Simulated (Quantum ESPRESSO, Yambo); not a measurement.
Related calculations, starting from P (puckered monolayer).

The cell holds 4 atoms: 4 P. Cell: a = 4.627 Å, b = 3.304 Å, c = 14.000 Å, α = 90.0°, β = 90.0°, γ = 90.0°. It derives from  ([{'formula': 'P', 'spacegroup': 64, 'source': 'prototype of the bulk crystal'}]). Vacuum lies along c.

```xyz
4
Lattice="4.6272 0.0000 0.0000 0.0000 3.3044 0.0000 0.0000 0.0000 14.0000" Properties=species:S:1:pos:R:3
P     0.4108    0.0000    8.0537
P     1.9028    1.6522    8.0537
P     2.7243    1.6522    5.9463
P     4.2164    0.0000    5.9463
```

The structure was relaxed with PBE. The runs that relaxed it are not among those shown.

G0W0 on PBE (6×8×1 mesh, Godby-Needs plasmon pole) with the bands raised and the other setting held. Program: Yambo 5.3.0.

| run | 1000 / bands | G0W0 gap (eV) |
| --- | --- | --- |
| 235 bands, screening to 81.6 eV | 4.255 | 1.964 |
| 114 bands, screening to 81.6 eV | 8.772 | 1.962 |
| 67 bands, screening to 81.6 eV | 14.93 | 1.951 |
| 38 bands, screening to 81.6 eV | 26.32 | 1.970 |
| 23 bands, screening to 81.6 eV | 43.48 | 2.032 |

Question: Fit the values against 1000 / bands by a straight line and predict the withheld run, 171 bands, screening to 81.6 eV (1000 / bands = 5.848). How good is the prediction?

Least squares: the means are x = 19.55 and y = 1.976 eV; Σ(x − x̄)(y − ȳ) = 1.74 and Σ(x − x̄)² = 989.8, so the slope is 0.001758.

G0W0: 1.942 +0.00176 x eV, with an r.m.s. residual of 0.015 eV. It predicts 1.952 eV; the run gave 1.965 eV, a miss of +0.013 eV, 16 % of the range of the series. The form is too simple for this series: the cheapest rung is not yet where the law holds.

With all rows in place the slope between neighbours lies between -0.00183 and +0.003614, so the series is no line and its intercept is not to be trusted.

Bands and cutoff are coupled, so one setting never gives the basis limit.

Limits: not at the basis limit.

Measured cost of this study's runs, whether or not they are used above (PBE, P, 4 atoms, cutoff 36 Ry), on shared hosts:

| program | run | k-mesh | bands | hardware | wall time |
| --- | --- | --- | --- | --- | --- |
| Quantum ESPRESSO's pw.x | SCF | 8×10×1 | – | 8 MPI ranks of Arm Neoverse V2 | 6.7 s |
| Quantum ESPRESSO's pw.x | states at fixed density | 6×8×1 | 235 | 8 MPI ranks of Arm Neoverse V2 | 40 s |

Each time is that of one step. Some steps read the files of earlier runs, which need not all be listed here.

[Paths, hosts, dates, memory and timing lines, banners, echoed tables and standing remarks are left out of the program output.]

[Logs are printed without paths, hosts, clocks, repeated set-up lines and the standing remarks that a program may print on its own settings, such as how far it seeks lower states.]

[Runs of the session that timed out or met a known fault of the program may be left out.]

[Hosts, paths, dates, database ids (printed as entryN), source tags and the programs' standing remarks are cut or masked in the printed files.]

[This study's Quantum ESPRESSO runs used version 7.5.]
